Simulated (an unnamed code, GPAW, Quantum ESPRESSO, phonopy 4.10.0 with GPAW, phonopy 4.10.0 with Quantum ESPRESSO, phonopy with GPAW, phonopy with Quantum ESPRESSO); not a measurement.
# K3SI (Pm-3m): converging finite-displacement phonons

Aim: how the phonons of K3SI (Pm-3m) from displaced cells move with one setting.

Program: Quantum ESPRESSO 7.5. Level of theory: DFT LDA, plane waves, GBRV ultrasoft pseudopotentials (first level). Results are calculated unless marked as measured.

Most raw output is cut from this account.

The structure was built from a prototype and need not be the compound's stable phase.

### Step 1. The starting structure

Symmetry: Pm-3m, No. 221, cubic system. Conventional cell: a = 6.118 Å, b = 6.118 Å, c = 6.118 Å, α = 90.00°, β = 90.00°, γ = 90.00°. Nearest to I lie 12 K at 4.33 Å. S has 6 K at 3.06 Å nearest. Nearest to K lie 2 S at 3.06 Å and 8 K at 4.33 Å and 4 I at 4.33 Å. Farther neighbours and most contacts between anions are not listed.

Coordinates:

```cif
data_structure
_symmetry_space_group_name_H-M 'P 1'
_symmetry_Int_Tables_number 1
_cell_length_a 6.1180
_cell_length_b 6.1180
_cell_length_c 6.1180
_cell_angle_alpha 90.000
_cell_angle_beta 90.000
_cell_angle_gamma 90.000
_cell_volume 229.00
loop_
_atom_site_label
_atom_site_type_symbol
_atom_site_fract_x
_atom_site_fract_y
_atom_site_fract_z
_atom_site_occupancy
I1 I 0.00000 0.00000 0.00000 1
S2 S 0.50000 0.50000 0.50000 1
K3 K 0.50000 0.50000 0.00000 1
K4 K 0.50000 0.00000 0.50000 1
K5 K 0.00000 0.50000 0.50000 1
```

### Step 2. A probe with smearing

A cheap run with smearing and empty bands tells whether the crystal has a gap, which sets the smearing width and the k meshes later on.

This step: DFT PBEsol, scalar-relativistic, plane waves, PAW; PAW set soft_1 (unnamed code).

The input, input.yaml:

```yaml
crystal:
  lattice:
    - [6.118, 0.0, 0.0]
    - [0.0, 6.118, 0.0]
    - [0.0, 0.0, 6.118]
  atoms:
    - { symbol: I, position: [0.0, 0.0, 0.0] }
    - { symbol: S, position: [0.5, 0.5, 0.5] }
    - { symbol: K, position: [0.5, 0.5, 0.0] }
    - { symbol: K, position: [0.5, 0.0, 0.5] }
    - { symbol: K, position: [0.0, 0.5, 0.5] }
kpoints:
  mp_grid: { grid: [4, 4, 4] }
hamiltonian:
  xc: pbesol
  pseudopotentials: { kind: paw, paw: { folder: soft_1 }, xc_functional: pbe }
scf:
  occupations: { method: gaussian, width: 0.1 }
output:
  forces: true
  stress: true
  eigenvalues: true
```

On the command line:

```console
> dft run input.yaml --threads 4 --pin off --max-ram 9216MiB --backend cpu --events-out ev --progress --plain --runs-dir out
```

Wall time 2.7 s (4 threads of Arm Neoverse N1, shared host); peak memory 0.52 GiB; 9.6 s of CPU time.

Numbers from this step:

```yaml
pressure: -1.010 GPa
gap_on_the_k_mesh: 1.665 eV
volume_per_atom: 45.80 Å³
```

A gap of 1.7 eV opens on this mesh, so the crystal is taken as an insulator; the start stands at -1.0 GPa.

### Step 3. The level's own cell, Quantum ESPRESSO LDA

A level has its own equilibrium cell, which is sought here; levels that aren't relaxed below take the first one's cell. Plane waves with GBRV ultrasoft potentials: the basis doesn't move with the atoms and converges with the cutoff.

This step: DFT LDA, plane waves, GBRV ultrasoft pseudopotentials (Quantum ESPRESSO 7.5).

The input, relax.py:

```python
import os
import numpy as np
from ase.io import read, write
from ase.calculators.espresso import Espresso, EspressoProfile
from ase.constraints import FixSymmetry
from ase.optimize import BFGS
from ase.filters import FrechetCellFilter

def calculator(label):
    return Espresso(profile=EspressoProfile(command='mpirun -n 4 pw.x -nk 4', pseudo_dir=os.path.abspath('pseudo')), directory=label,
                    pseudopotentials={'I': 'I.upf', 'S': 'S.upf', 'K': 'K.upf'}, kpts=(4, 4, 4),
                    input_data=dict(ecutwfc=54.0, ecutrho=324.0, occupations='smearing', smearing='gaussian', degauss=0.002, conv_thr=1e-10,
                                    mixing_beta=0.7, electron_maxstep=200, tprnfor=True, tstress=True, disk_io='none'))

atoms = read('POSCAR')
atoms.set_constraint(FixSymmetry(atoms, symprec=1e-3))
atoms.calc = calculator('relax')
opt = BFGS(FrechetCellFilter(atoms), trajectory='relax.traj')
if not opt.run(fmax=0.002, steps=80):
    raise RuntimeError('relaxation not converged')
print('cell', atoms.cell.cellpar().round(4), 'volume per atom', round(atoms.get_volume() / len(atoms), 4))
```

The input, POSCAR:

```
I  S  K 
 1.0000000000000000
     6.1180000000000003    0.0000000000000000    0.0000000000000000
     0.0000000000000000    6.1180000000000003    0.0000000000000000
     0.0000000000000000    0.0000000000000000    6.1180000000000003
 I   S   K  
   1   1   3
Direct
  0.0000000000000000  0.0000000000000000  0.0000000000000000
  0.4999999999999999  0.4999999999999999  0.4999999999999999
  0.4999999999999999  0.4999999999999999  0.0000000000000000
  0.4999999999999999  0.0000000000000000  0.4999999999999999
  0.0000000000000000  0.4999999999999999  0.4999999999999999
```

On the command line:

```console
> python relax.py
```

Step by step:

```tsv
step	energy less that of the first step (eV)	volume (Å³)
1	0.0000	229.00
2	-0.0110	227.99
3	-0.2044	202.21
4	-0.2144	193.66
5	-0.2153	195.26
```

```tsv
conventional cell, symmetrised	before	after	change
a (Å)	6.118	5.801	-5.2 %
b (Å)	6.118	5.801	-5.2 %
c (Å)	6.118	5.801	-5.2 %
volume (Å³/atom)	45.80	39.05	-14.7 %
```

Final coordinates:

```
I S K
1.0
     5.80148    0.00000    0.00000
     0.00000    5.80148    0.00000
     0.00000    0.00000    5.80148
I S K
1 1 3
Direct
  0.00000 0.00000 0.00000
  0.50000 0.50000 0.50000
  0.50000 0.50000 0.00000
  0.50000 0.00000 0.50000
  0.00000 0.50000 0.50000
```

Worked out from the results:

```yaml
volume_per_atom: 39.05 Å³
```

The cutoff is raised for this step, since the stress converges more slowly than the forces and a low one would shrink the cell.

### Step 4. Forces on displaced atoms, Quantum ESPRESSO LDA (own cell)

At the zone centre all cells move alike, so single atoms of the unit cell are moved, by 0.02 Å along the few directions that symmetry leaves unlike. A plane-wave run of another program serves as the yardstick of the series.

The input, forces.py:

```python
import os
import numpy as np
from ase.io import read, write
from ase.calculators.espresso import Espresso, EspressoProfile
from glob import glob

def calculator(label):
    return Espresso(profile=EspressoProfile(command='mpirun -n 4 pw.x -nk 4', pseudo_dir=os.path.abspath('pseudo')), directory=label,
                    pseudopotentials={'I': 'I.upf', 'S': 'S.upf', 'K': 'K.upf'}, kpts=(4, 4, 4),
                    input_data=dict(ecutwfc=40.0, ecutrho=240.0, occupations='smearing', smearing='gaussian', degauss=0.002, conv_thr=1e-10,
                                    mixing_beta=0.7, electron_maxstep=200, tprnfor=True, tstress=False, disk_io='none'))

forces = []
for name in sorted(glob('POSCAR-*')):
    atoms = read(name, format='vasp')
    atoms.calc = calculator(name.replace('POSCAR', 'disp'))
    forces.append(atoms.get_forces())
    print(name, 'energy', round(atoms.get_potential_energy(), 6), 'eV  largest force', round(float(abs(forces[-1]).max()), 5), 'eV/A', flush=True)
np.save('forces.npy', np.array(forces))
```

The input, POSCAR:

```
I  S  K 
 1.0000000000000000
     5.8014826999999967    0.0000000000000000    0.0000000000000000
     0.0000000000000000    5.8014826999999967    0.0000000000000000
     0.0000000000000000    0.0000000000000000    5.8014826999999967
 I   S   K  
   1   1   3
Direct
  0.0000000000000000  0.0000000000000000  0.0000000000000000
  0.5000000000000000  0.5000000000000000  0.5000000000000000
  0.5000000000000000  0.5000000000000000  0.0000000000000000
  0.5000000000000000  0.0000000000000000  0.5000000000000000
  0.0000000000000000  0.5000000000000000  0.5000000000000000
```

The input, displace.py:

```python
import phonopy
from phonopy.interface.calculator import read_crystal_structure, write_supercells_with_displacements

cell, info = read_crystal_structure('POSCAR', interface_mode='vasp')
ph = phonopy.Phonopy(cell, supercell_matrix=[1, 1, 1], primitive_matrix='P')
ph.generate_displacements(distance=0.02)
write_supercells_with_displacements('vasp', ph.supercell, ph.supercells_with_displacements)
ph.save('phonopy_disp.yaml')
print(len(ph.supercells_with_displacements), 'displaced supercells of', len(ph.supercell), 'atoms')
```

On the command line:

```console
> python displace.py
> python forces.py
```

The largest force components lie between 0.0061 and 0.085 eV/Å. The forces are taken at 40 Ry, well under the cutoff of the relaxation, so they carry a larger basis error.

### Step 5. Force constants by phonopy, Quantum ESPRESSO LDA (own cell)

Forces over shifts give the constants, symmetry fills in the rest, and the drift of the forces is removed so that the acoustic modes vanish at Γ.

The input, phonons.py:

```python
import numpy as np
import phonopy

ph = phonopy.load('phonopy_disp.yaml', produce_fc=False, is_nac=False)
f = np.load('forces.npy')
ph.forces = f - f.mean(axis=1, keepdims=True)
ph.produce_force_constants()
ph.symmetrize_force_constants()
ph.run_qpoints([[0, 0, 0]])
print('THz', np.round(ph.qpoints.frequencies[0], 3))
ph.set_irreps([0, 0, 0], degeneracy_tolerance=0.05)
ph.show_irreps()
```

On the command line:

```console
> python phonons.py
```

Numbers from this step:

| Item | Value |
| --- | --- |
| highest optical zone-centre mode (no LO-TO term) | 259.6 cm⁻¹ |
| lowest optical zone-centre mode | -33.96 cm⁻¹ |

No LO-TO term; unit eigenvectors of the mass-weighted matrix. The modes at Γ (shares of kinetic energy by element, %) (negative means imaginary):

```tsv
mode	frequency (cm⁻¹)	symmetry	I %	S %	K %
1	-34.0	T1u	45	0	54
2	-34.0	T1u	45	0	55
3	-34.0	T1u	45	0	54
4	-28.8	T2u	0	0	100
5	-28.8	T2u	0	0	100
6	-28.8	T2u	0	0	100
7	0.0	T1u	46	12	42
8	0.0	T1u	46	12	42
9	0.0	T1u	46	12	42
10	79.5	T1u	9	38	53
11	79.5	T1u	9	38	53
12	79.5	T1u	9	38	53
13	259.6	T1u	0	50	50
14	259.6	T1u	0	50	50
15	259.6	T1u	0	50	50
```

Displacements in mode 2 (-34.0 cm⁻¹), the largest set to 1:
```
I1  -0.02  0.21  0.72
S2   0.00 -0.04 -0.14
K3   0.03 -0.29 -0.24
K4   0.03 -0.07 -1.00
K5   0.01 -0.29 -1.00
```

Displacements in mode 12 (79.5 cm⁻¹), the largest set to 1:
```
I1   0.01  0.14 -0.24
S2  -0.04 -0.57  1.00
K3   0.02  0.25  0.86
K4   0.02 -0.49 -0.44
K5  -0.03  0.25 -0.44
```

The lowest optical mode at Γ is imaginary, 34i cm⁻¹.

### Step 6. Forces on displaced atoms, k mesh 5×5×5

Forces are sums over the zone, so the k mesh is scanned at a fixed cell. Plane waves don't move with the atoms and converge with the cutoff; the PAW setups add fixed atomic parts.

This step: DFT LDA, scalar-relativistic, plane waves, GPAW PAW setups (GPAW 26.7.0).

The input, forces.py:

```python
import os
import numpy as np
from ase.io import read, write
from gpaw import GPAW, PW, FermiDirac
from glob import glob
from ase.parallel import parprint, world

def calculator(label):
    return GPAW(mode=PW(600), xc='LDA', kpts={'size': (5, 5, 5), 'gamma': True}, occupations=FermiDirac(0.01),
                convergence={'forces': 1e-4, 'density': 1e-7}, maxiter=200, txt=label + '.txt')

forces = []
for name in sorted(glob('POSCAR-*')):
    atoms = read(name, format='vasp')
    atoms.calc = calculator(name.replace('POSCAR', 'disp'))
    forces.append(atoms.get_forces())
    parprint(name, 'energy', round(atoms.get_potential_energy(), 6), 'eV  largest force', round(float(abs(forces[-1]).max()), 5), 'eV/A', flush=True)
if world.rank == 0:
    np.save('forces.npy', np.array(forces))
```

POSCAR is that of step 4.

displace.py is that of step 4.

On the command line:

```console
> python displace.py
> mpirun -n 4 gpaw python forces.py
```

The largest force components lie between 0.0062 and 0.085 eV/Å.

### Step 7. Force constants by phonopy, k mesh 5×5×5

phonons.py is that of step 5.

On the command line:

```console
> python phonons.py
```

The highest optical mode goes from 259.6 cm⁻¹ in the first run to 259.3 cm⁻¹ in the same cell.

### Step 8. The two compared: Quantum ESPRESSO LDA GBRV ultrasoft 40 (own cell) and GPAW LDA 600, k 5x5x5

Modes are matched by rank at each shared wavevector, so modes of unlike symmetry can be paired where their order differs.

Numbers from this step:

```
root-mean-square difference : 0.85 cm⁻¹
largest difference          : 1.34 cm⁻¹
```

Mode numbers are those of the first run; the acoustic modes at Γ are left out. Frequencies side by side, by row:

```tsv
q (reciprocal lattice)	mode	Quantum ESPRESSO LDA GBRV ultrasoft 40 (own cell) (cm⁻¹)	GPAW LDA 600, k 5x5x5 (cm⁻¹)
0 0 0	1	-33.96	-34.22
0 0 0	2	-33.96	-34.22
0 0 0	3	-33.96	-34.22
0 0 0	4	-28.82	-27.48
0 0 0	5	-28.82	-27.48
0 0 0	6	-28.82	-27.48
0 0 0	10	79.5	80.47
0 0 0	11	79.5	80.47
0 0 0	12	79.5	80.47
0 0 0	13	259.6	259.3
0 0 0	14	259.6	259.3
0 0 0	15	259.6	259.3
```

The largest difference on the solved modes is 1.34 cm⁻¹, 0.52 % of the first level's highest frequency.

### Step 9. Displaced cells, k mesh 1×1×1

Edit forces.py of step 6 so:

```diff
@@ -8,3 +8,3 @@
 def calculator(label):
-    return GPAW(mode=PW(600), xc='LDA', kpts={'size': (5, 5, 5), 'gamma': True}, occupations=FermiDirac(0.01),
+    return GPAW(mode=PW(600), xc='LDA', kpts={'size': (1, 1, 1), 'gamma': True}, occupations=FermiDirac(0.01),
                 convergence={'forces': 1e-4, 'density': 1e-7}, maxiter=200, txt=label + '.txt')
```

POSCAR is that of step 6.

displace.py is that of step 6.

On the command line:

```console
> python displace.py
> mpirun -n 4 gpaw python forces.py
```

The largest force components lie between 0.025 and 0.069 eV/Å.

### Step 10. Force constants by phonopy, k mesh 1×1×1

phonons.py is that of step 7.

On the command line:

```console
> python phonons.py
```

The highest optical mode goes from 260 cm⁻¹ in the first run to 225 cm⁻¹ in the same cell.

### Step 11. Side by side: Quantum ESPRESSO LDA GBRV ultrasoft 40 (own cell) and GPAW LDA 600, k 1x1x1

Numbers from this step:

```
root-mean-square difference : 125.3 cm⁻¹
largest difference          : 167.7 cm⁻¹
```

Optical modes, paired by symmetry label. Frequencies side by side, by row:

```tsv
q (reciprocal lattice)	mode	Quantum ESPRESSO LDA GBRV ultrasoft 40 (own cell) (cm⁻¹)	GPAW LDA 600, k 1x1x1 (cm⁻¹)
0 0 0	1	-33.96	-201.6
0 0 0	2	-33.96	-201.6
0 0 0	3	-33.96	-201.6
0 0 0	4	-28.82	-144.2
0 0 0	5	-28.82	-144.2
0 0 0	6	-28.82	-144.2
0 0 0	10	79.5	-62.35
0 0 0	11	79.5	-62.35
0 0 0	12	79.5	-62.35
0 0 0	13	259.6	224.8
0 0 0	14	259.6	224.8
0 0 0	15	259.6	224.8
```

The largest difference on the solved modes is 167.7 cm⁻¹, 65 % of the first level's highest frequency, on a mode that goes from 34i to 202i cm⁻¹.

### Step 12. Displaced cells, k mesh 2×2×2

Edit forces.py of step 9 so:

```diff
@@ -8,3 +8,3 @@
 def calculator(label):
-    return GPAW(mode=PW(600), xc='LDA', kpts={'size': (1, 1, 1), 'gamma': True}, occupations=FermiDirac(0.01),
+    return GPAW(mode=PW(600), xc='LDA', kpts={'size': (2, 2, 2), 'gamma': True}, occupations=FermiDirac(0.01),
                 convergence={'forces': 1e-4, 'density': 1e-7}, maxiter=200, txt=label + '.txt')
```

POSCAR is that of step 9.

displace.py is that of step 9.

On the command line:

```console
> python displace.py
> mpirun -n 4 gpaw python forces.py
```

The largest force components lie between 0.0058 and 0.081 eV/Å.

### Step 13. Force constants by phonopy, k mesh 2×2×2

phonons.py is that of step 10.

On the command line:

```console
> python phonons.py
```

The highest optical mode goes from 260 cm⁻¹ in the first run to 257 cm⁻¹ in the same cell.

### Step 14. The two compared: Quantum ESPRESSO LDA GBRV ultrasoft 40 (own cell) and GPAW LDA 600, k 2x2x2

Modes are paired by rank here, not by symmetry.

Worked out from the results:

```yaml
root_mean_square_difference: 9.64 cm⁻¹
largest_difference: 12.94 cm⁻¹
```

Mode numbers are those of the first run; the acoustic modes at Γ are left out. Frequencies side by side, by row:

```tsv
q (reciprocal lattice)	mode	Quantum ESPRESSO LDA GBRV ultrasoft 40 (own cell) (cm⁻¹)	GPAW LDA 600, k 2x2x2 (cm⁻¹)
0 0 0	1	-33.96	-42.64
0 0 0	2	-33.96	-42.64
0 0 0	3	-33.96	-42.64
0 0 0	4	-28.82	-41.76
0 0 0	5	-28.82	-41.76
0 0 0	6	-28.82	-41.76
0 0 0	10	79.5	68.55
0 0 0	11	79.5	68.55
0 0 0	12	79.5	68.55
0 0 0	13	259.6	256.5
0 0 0	14	259.6	256.5
0 0 0	15	259.6	256.5
```

The largest difference on the solved modes is 12.9 cm⁻¹, 5.0 % of the first level's highest frequency, between 29i and 42i cm⁻¹ as paired by rank.

### Step 15. Forces on displaced atoms, k mesh 3×3×3

Edit forces.py of step 12 so:

```diff
@@ -8,3 +8,3 @@
 def calculator(label):
-    return GPAW(mode=PW(600), xc='LDA', kpts={'size': (2, 2, 2), 'gamma': True}, occupations=FermiDirac(0.01),
+    return GPAW(mode=PW(600), xc='LDA', kpts={'size': (3, 3, 3), 'gamma': True}, occupations=FermiDirac(0.01),
                 convergence={'forces': 1e-4, 'density': 1e-7}, maxiter=200, txt=label + '.txt')
```

POSCAR is that of step 12.

displace.py is that of step 12.

On the command line:

```console
> python displace.py
> mpirun -n 4 gpaw python forces.py
```

The largest force components lie between 0.0061 and 0.084 eV/Å.

### Step 16. Force constants by phonopy, k mesh 3×3×3

phonons.py is that of step 13.

On the command line:

```console
> python phonons.py
```

The highest optical mode goes from 259.6 cm⁻¹ in the first run to 259.0 cm⁻¹ in the same cell.

(Part 1 of 2 ends here.)

[Host names and launcher messages were left out of these logs when they were recorded.]

[Logs are printed without paths, hosts, clocks, repeated set-up lines and the standing remarks that a program may print on its own settings, such as how far it seeks lower states.]

[Hosts, paths, dates, database ids (printed as entryN), source tags and the programs' standing remarks are cut or masked in the printed files.]
